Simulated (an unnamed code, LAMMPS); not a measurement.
# Ionic liquid MMIM+ dicyanamide with Li salt at 350 K (69 atoms): cost and accuracy of settings, part 3 of 3

One fixed geometry of ionic liquid MMIM+ dicyanamide with Li salt at 350 K (69 atoms) is solved on a ladder of settings. A setting counts as converged where the r.m.s. difference of forces stays under 1 % of the r.m.s. force.

unnamed code; Kohn-Sham DFT, PBE+D4, PAW (set soft_2), plane waves.

The cell: 23 C, 18 N, 27 H and 1 Li. The network of contacts between molecules at the start is that of the classical potential that made the cell. The density was typed from a rule of thumb and may lie off the real one at this temperature. The Brillouin zone is sampled at Γ only, in a cell whose shortest periodic width is 9 Å.

So far. Step 6 (Functional PBE0+D4): Forces differ from the reference by 442 meV/Å r.m.s., 31 % of their size; the pressure by -3.2 GPa and the gap by +2.2 eV. It took 47 s and 19 cycles; the reference's time can't be set against it, since the two runs asked for unlike analyses. Step 7 (Own harder PAW set (870 eV)): Forces differ from the reference by 8.3 meV/Å r.m.s., 0.58 % of their size. It took 15 s and 14 cycles; the reference's time can't be set against it, since the two runs asked for unlike analyses.

## Step 8: What each setting buys

Each row is set against the plane-wave reference (Kohn-Sham DFT, PBE+D4, PAW (set soft_2), plane waves; r.m.s. force component 1.44 eV/Å). Energies are set beside the reference only for runs with its functional, potentials and electron count. The program adds a Pulay correction for the finite basis to its stress, so pressure follows the cutoff otherwise than in a code without one. Times are for 4 threads of Arm Neoverse V2, shared host. The reference's time includes ELF and grids, which some other runs skip.

| run | Δ force, r.m.s. (meV/Å) | share of r.m.s. force (%) | Δ energy (meV/atom) | Δ pressure (GPa) | Δ gap (eV) | cycles | time | host memory (GiB) |
| --- | --- | --- | --- | --- | --- | --- | --- | --- |
| reference | - | - | - | - | - | 11 | 5.7 s | 0.77 |
| functional HSE06+D4 | 431 | 30.0 | - | -3.12 | 1.40 | 21 | 48 s | 1.4 |
| cutoff 250 eV | 291 | 20.3 | 466 | 2.44 | 0.0265 | 12 | 3.6 s | 0.47 |
| functional PBE0+D4 | 442 | 30.8 | - | -3.22 | 2.17 | 19 | 47 s | 1.4 |
| own harder PAW set (870 eV) | 8.34 | 0.581 | - | -0.0142 | 0.002 | 14 | 15 s | 1.8 |

## Step 9: The reference in detail

The comparisons rest on this run, so its electronic structure is set out here.

Neighbours are counted within 1.34 Å (H-C), 1.77 Å (C-C), 1.79 Å (C-N), 2.62 Å (C-Li), 2.52 Å (N-Li).

Length of the force by element and coordination:

| element | coordination | atoms | mean length of the force (eV/Å) | spread | least | most |
| --- | --- | --- | --- | --- | --- | --- |
| C | all | 23 | 2.96 | 1.85 | 0.437 | 7.36 |
| C | 2 | 7 | 4.71 | 1.65 | 2.74 | 7.36 |
| C | 3 | 10 | 2.35 | 1.50 | 0.437 | 6.24 |
| C | 4 | 6 | 1.94 | 0.972 | 0.826 | 3.80 |
| H | all | 27 | 0.935 | 0.563 | 0.226 | 2.11 |
| Li | all | 1 | 0.194 | 0 | 0.194 | 0.194 |
| N | all | 18 | 2.17 | 1.27 | 0.869 | 4.84 |
| N | 1 | 4 | 1.25 | 0.431 | 0.869 | 1.96 |
| N | 2 | 8 | 2.89 | 1.39 | 1.03 | 4.84 |
| N | 3 | 6 | 1.84 | 0.878 | 0.912 | 3.50 |

Intrinsic-atomic-orbital charges by element and coordination:

| element | coordination | atoms | mean charge (e) | spread | least | most |
| --- | --- | --- | --- | --- | --- | --- |
| C | all | 23 | -0.0595 | 0.244 | -0.426 | 0.256 |
| C | 2 | 7 | 0.213 | 0.0223 | 0.189 | 0.256 |
| C | 3 | 10 | -0.0405 | 0.105 | -0.129 | 0.204 |
| C | 4 | 6 | -0.409 | 0.0092 | -0.426 | -0.396 |
| H | all | 27 | 0.215 | 0.0194 | 0.172 | 0.247 |
| Li | all | 1 | 0.726 | 0 | 0.726 | 0.726 |
| N | all | 18 | -0.287 | 0.207 | -0.482 | 0.0161 |
| N | 1 | 4 | -0.410 | 9.0e-4 | -0.411 | -0.409 |
| N | 2 | 8 | -0.445 | 0.0254 | -0.482 | -0.413 |
| N | 3 | 6 | 0.0045 | 0.0102 | -0.0105 | 0.0161 |

States in the cell by windows of 1 eV, zero at the Fermi level; the larger projections on atomic orbitals stand beside the total:

| from (eV) | to (eV) | total | C p | N p | H s | N s |
| --- | --- | --- | --- | --- | --- | --- |
| -10 | -9 | 6.8 | 2.7 | 1.6 | 1.2 | 0.2 |
| -9 | -8 | 7.8 | 2.8 | 3.1 | 0.5 | 0.2 |
| -8 | -7 | 17.0 | 7.9 | 4.8 | 2.9 | 0.2 |
| -7 | -6 | 17.8 | 9.3 | 4.1 | 3.8 | 0.1 |
| -6 | -5 | 14.0 | 7.7 | 2.3 | 3.5 | 0.3 |
| -5 | -4 | 23.2 | 9.6 | 8.8 | 2.2 | 1.9 |
| -4 | -3 | 19.6 | 4.9 | 11.2 | 0.2 | 2.8 |
| -3 | -2 | 18.9 | 7.7 | 9.4 | 0.9 | 0.5 |
| -2 | -1 | 10.8 | 3.5 | 6.0 | 0.1 | 0.9 |
| -1 | 0 | 6.5 | 0.1 | 6.3 | 0.0 | 0.0 |
| 0 | 1 | 1.5 | 0.0 | 1.5 | 0.0 | 0.0 |
| 1 | 2 | 0.0 | 0.0 | 0.0 | 0.0 | 0.0 |
| 2 | 3 | 4.1 | 2.2 | 1.4 | 0.3 | 0.0 |
| 3 | 4 | 9.8 | 5.5 | 1.6 | 0.7 | 0.2 |
| 4 | 5 | 14.9 | 5.7 | 4.5 | 1.1 | 0.6 |

The curve was stored every 0.10 eV, coarse against its broadening of 0.08 eV, so these counts are rough.

With fixed occupations the program's Fermi level is the highest filled level; weight inside the gap is the broadening of levels at its edges.

Between -26 and -10 eV lie 66 more states.

The levels nearest the highest filled one (over half full), pooled over k-points and spins:

| level less the highest filled one (eV) | occupation |
| --- | --- |
| -1.60 | 2 |
| -1.47 | 2 |
| -0.748 | 2 |
| -0.478 | 2 |
| -0.434 | 2 |
| 0 | 2 |
| 2.60 | 0 |
| 2.82 | 0 |
| 3.05 | 0 |
| 3.33 | 0 |
| 3.45 | 0 |
| 3.76 | 0 |

Valence density in the bc plane at fractional x = 0.955, with atoms of C and N and H and Li within 0.2 Å of it. It is the smooth field of the valence electrons, not physical close to the nuclei.

Ten steps, logarithmic in the rise over the least value, from '0' (0.0 e/Å³) to '9' (5.8 e/Å³), each cell a mean:
```
24553100000012344321100001
11221000000013455432100000
00000111110013455443210000
00000122211122344433211000
00000122213773222222111100
00000112216995111111111000
00000011114873000000000000
00000011122221000000000000
00000011221111110000000000
00000001121111110000011000
00000001111111110001222210
01233100000011100012455320
13465310000000000124676531
35676310000000000245777643
66776311111000001356777776
77775322343100001245556788
77776434665200000122335788
55788656775210000001124677
55788877764200000000235676
66788767764200000001357777
77776556653100000002477777
77764234442100000001356566
67763112221000000000123334
46764100100001122110001112
```
Columns run along b (9.2 Å), rows up along c (9.2 Å). Atoms in or near the plane, at fractional coordinates: C at (0.30, 0.20), N at (0.15, 0.21), C at (0.05, 0.10), C at (0.92, 0.17), N at (0.94, 0.32), C at (0.82, 0.42), C at (0.09, 0.35), H at (0.36, 0.30), H at (0.11, 0.99), H at (0.82, 0.13), H at (0.14, 0.45), Li at (0.45, 0.76).

ELF in the bc plane at fractional x = 0.955, with atoms of C and N and H and Li within 0.2 Å of it. It is the smooth field of the valence electrons, not physical close to the nuclei.

Ten even steps from '_' (0.01 × 1e-1) to '@' (9.97 × 1e-1), each cell a mean:
```
**@@@@@@%%..____________--##%%%%##++==--..________..
::**%%**::____....______==%%%%%%##******--__________
____..____..==++++::____--##%%%%######**==..________
________..--**##**--______--####******++--........__
________..--++++==....**++..::++==++++--::..::----..
________..::::::..__--@@@@--__..::::::......::==--..
____________________..****..______________..::::..__
________________....________________________________
______________::==--..____..::::..__________________
______________--==--..__..--++==::________....______
____..::..____..::..____..--++==..______::====--..__
__::##@@%%--____________..----::______::==****++::__
__++@@@@@@%%::____________....____..--====++**++::__
::++@@@@@@@@::__________________..**%%%%++..--++--::
**++++%%%%++____==**++..________==@@@@@@##--++##****
%%==..==++..__--@@@@@@##..______--@@@@@@##++####==++
##++++##**::::**@@@@@@%%::______..++%%##--::==**==++
--::**##++**++**%%@@@@**..__________..______--##%%**
..::++--::%%##----****--________________::==++++**++
++==##**==##**::::====..______________++@@@@%%--..++
##--**##++====**####++..____________..%%@@@@@@**--%%
**..--++::__::**%%##++..______________++@@@@@@**++%%
++##%%%%++____--****--______::::::______==##**----++
**@@@@@@@@::____....______--****++--..____________::
```
Columns run along b (9.2 Å), rows up along c (9.2 Å). Atoms in or near the plane, at fractional coordinates: C at (0.30, 0.20), N at (0.15, 0.21), C at (0.05, 0.10), C at (0.92, 0.17), N at (0.94, 0.32), C at (0.82, 0.42), C at (0.09, 0.35), H at (0.36, 0.30), H at (0.11, 0.99), H at (0.82, 0.13), H at (0.14, 0.45), Li at (0.45, 0.76).

Mean intrinsic-atomic-orbital charges: C -0.06, H +0.22, Li +0.73, N -0.29 e. The largest share in the top eV of filled states is N p (98 % of the projected weight), and in the lowest eV of empty states C p (65 % of the projected weight).

## Step 10: Local order

Bonds and neighbours are counted at the geometry of the runs.

Density 1.19 g/cm³, 11.34 Å³ an atom.

Pair distribution functions g(r), in bins of 0.2 Å:

| r (Å) | total | H-H | H-C | H-N | H-Li | C-C | C-N |
| --- | --- | --- | --- | --- | --- | --- | --- |
| 1.00 | 1.96 | 0.00 | 7.50 | 0.00 | 0.00 | 0.00 | 0.00 |
| 1.20 | 1.78 | 0.00 | 3.92 | 0.00 | 0.00 | 0.00 | 4.36 |
| 1.40 | 1.85 | 0.00 | 0.00 | 0.00 | 0.00 | 1.83 | 9.50 |
| 1.60 | 0.10 | 0.30 | 0.00 | 0.00 | 0.00 | 0.00 | 0.32 |
| 1.80 | 0.66 | 4.30 | 0.00 | 0.00 | 0.00 | 0.00 | 0.00 |
| 2.00 | 0.44 | 0.43 | 0.00 | 1.68 | 0.00 | 0.00 | 0.00 |
| 2.20 | 1.23 | 0.70 | 0.41 | 2.61 | 0.00 | 1.38 | 0.91 |
| 2.40 | 0.50 | 0.75 | 0.44 | 0.33 | 0.00 | 1.85 | 0.00 |
| 2.60 | 0.76 | 0.39 | 0.58 | 1.13 | 0.00 | 1.27 | 0.00 |
| 2.80 | 0.92 | 1.21 | 1.88 | 0.97 | 0.00 | 0.00 | 0.00 |
| 3.00 | 0.86 | 1.33 | 1.16 | 1.20 | 0.00 | 0.00 | 0.50 |
| 3.20 | 0.98 | 0.42 | 1.42 | 1.25 | 1.15 | 0.69 | 1.00 |
| 3.40 | 1.27 | 1.10 | 1.63 | 1.02 | 1.97 | 1.02 | 1.37 |
| 3.60 | 1.07 | 0.92 | 0.89 | 0.89 | 0.00 | 1.27 | 1.46 |
| 3.80 | 0.97 | 1.01 | 0.79 | 1.15 | 0.79 | 0.99 | 1.19 |
| 4.00 | 1.10 | 1.23 | 1.00 | 1.12 | 2.19 | 1.47 | 0.84 |
| 4.20 | 1.08 | 0.68 | 1.27 | 1.21 | 0.00 | 1.39 | 0.86 |
| 4.40 | 0.98 | 0.93 | 1.09 | 0.86 | 2.41 | 0.67 | 1.04 |

Bonds by pair of elements; cutoffs follow the first minimum of g(r), held within bounds set by covalent radii, and pairs that aren't listed don't count as bonded:

| pair A-B | cutoff (Å) | bonds | mean length (Å) | spread (Å) | shortest (Å) | B about A | A about B |
| --- | --- | --- | --- | --- | --- | --- | --- |
| H-C | 1.34 | 27 | 1.09 | 0.03 | 1.04 | 1 | 1.17 |
| C-C | 1.77 | 3 | 1.37 | 0.025 | 1.35 | 0.261 | 0.261 |
| C-N | 1.79 | 34 | 1.36 | 0.115 | 1.16 | 1.48 | 1.89 |
| C-Li | 2.62 | 1 | 2.52 | 0 | 2.52 | 0.043 | 1 |
| N-Li | 2.52 | 4 | 2.09 | 0.059 | 1.99 | 0.222 | 4 |

How many atoms have how many bonded neighbours:

| element | mean | 1 | 2 | 3 | 4 | 5 |
| --- | --- | --- | --- | --- | --- | --- |
| C | 2.96 | 0 | 7 | 10 | 6 | 0 |
| H | 1 | 27 | 0 | 0 | 0 | 0 |
| Li | 5 | 0 | 0 | 0 | 0 | 1 |
| N | 2.11 | 4 | 8 | 6 | 0 | 0 |

Rings of the network by King's shortest-path rule, up to 12 atoms, one path for each pair of neighbours; H, halogens, alkali and alkaline-earth atoms are left out, and the last column divides by all other atoms, bonded or not:

| ring size (atoms) | rings | per network atom |
| --- | --- | --- |
| 5 | 3 | 0.073 |

By these cutoffs 43 % of C atoms have 3, all H atoms have 1, all Li atoms have 5 and 44 % of N atoms have 2 bonded neighbours. All rings counted have 5 atoms.

A closer look about C57, which bears the longest force: 9 atoms, nearest first, numbered in the order of the input, with positions taken from that point.

| atom | x | y | z | distance (Å) | bonds | intrinsic-atomic-orbital charge (e) | Fx | Fy | Fz (eV/Å) |
| --- | --- | --- | --- | --- | --- | --- | --- | --- | --- |
| C57 | 0.00 | 0.00 | 0.00 | 0.00 | 2 | 0.23 | -4.47 | 3.43 | -4.73 |
| N58 | 0.78 | -0.71 | 0.47 | 1.15 | 2 | -0.44 | 1.55 | -1.34 | 1.62 |
| N56 | -1.00 | 0.72 | -0.76 | 1.45 | 2 | -0.46 | 3.71 | -1.02 | -0.48 |
| C55 | -0.48 | 1.02 | -2.05 | 2.34 | 2 | 0.19 | -0.81 | -1.50 | 4.18 |
| H10 | -1.21 | -0.23 | 2.07 | 2.41 | 1 | 0.22 | -0.12 | -0.15 | -0.81 |
| Li69 | 2.13 | 0.31 | 1.73 | 2.76 | 5 | 0.73 | -0.19 | 0.03 | 0.04 |
| H30 | -1.63 | -1.98 | -1.44 | 2.94 | 1 | 0.22 | 0.34 | -0.35 | -0.24 |
| H29 | -0.33 | -3.03 | -0.68 | 3.12 | 1 | 0.20 | 0.27 | 0.07 | -0.09 |
| H42 | 1.82 | -0.51 | -2.51 | 3.14 | 1 | 0.22 | -0.32 | -0.05 | 0.17 |

The column of bonds counts only the pairs H-C within 1.34 Å, C-C within 1.77 Å, C-N within 1.79 Å, C-Li within 2.62 Å, N-Li within 2.52 Å; other neighbours, such as metal atoms beside each other in a compound, aren't counted, and periodic images can show an atom twice.

## Step 11: Results

| Quantity | Value |
| --- | --- |
| free energy per atom | -192.9337 eV/atom |
| pressure | -3.045 GPa |
| r.m.s. force component | 1.436 eV/Å |
| gap (highest filled to lowest empty level) | 2.603 eV |
| wall time of the 5 DFT runs | 2 min |

**Reading.** No finished run tests a higher cutoff or a denser k-mesh on its own, so convergence there is open. Of the numerical variants, cutoff 250 eV (20 %) lies over 1 %. Among the changes of functional, dispersion, potentials or spin set against this reference, functional PBE0+D4 moves the forces most, by 442 meV/Å r.m.s. (31 %). The gap changes by +1.40 eV with HSE06 (besides, the parameters of the dispersion term change with the functional).

Between filled and empty levels lie 2.60 eV (at Γ alone); a semilocal functional tends to put such gaps too low. In a disordered cell it changes from sample to sample and from frame to frame. With the cutoffs above, 43 % of C atoms have 3, all H atoms have 1, all Li atoms have 5 and 44 % of N atoms have 2 bonded neighbours.

What to keep in mind: The force components of 1.4 eV/Å r.m.s. hold both thermal displacement and the mismatch between the potential that made the cell and DFT, above all in bond lengths inside molecules. The stress is far from hydrostatic: its diagonal is -3.2, -1.4, -4.5 GPa, compression counted positive. The pressure of -3.0 GPa is that of one thermal frame, in which the classical model's bond lengths enter as well as the volume, without the kinetic term and with the strain of bonds inside molecules.

[Logs are printed without paths, hosts, clocks, repeated set-up lines and the standing remarks that a program may print on its own settings, such as how far it seeks lower states.]

[Hosts, paths, dates, database ids (printed as entryN), source tags and the programs' standing remarks are cut or masked in the printed files.]
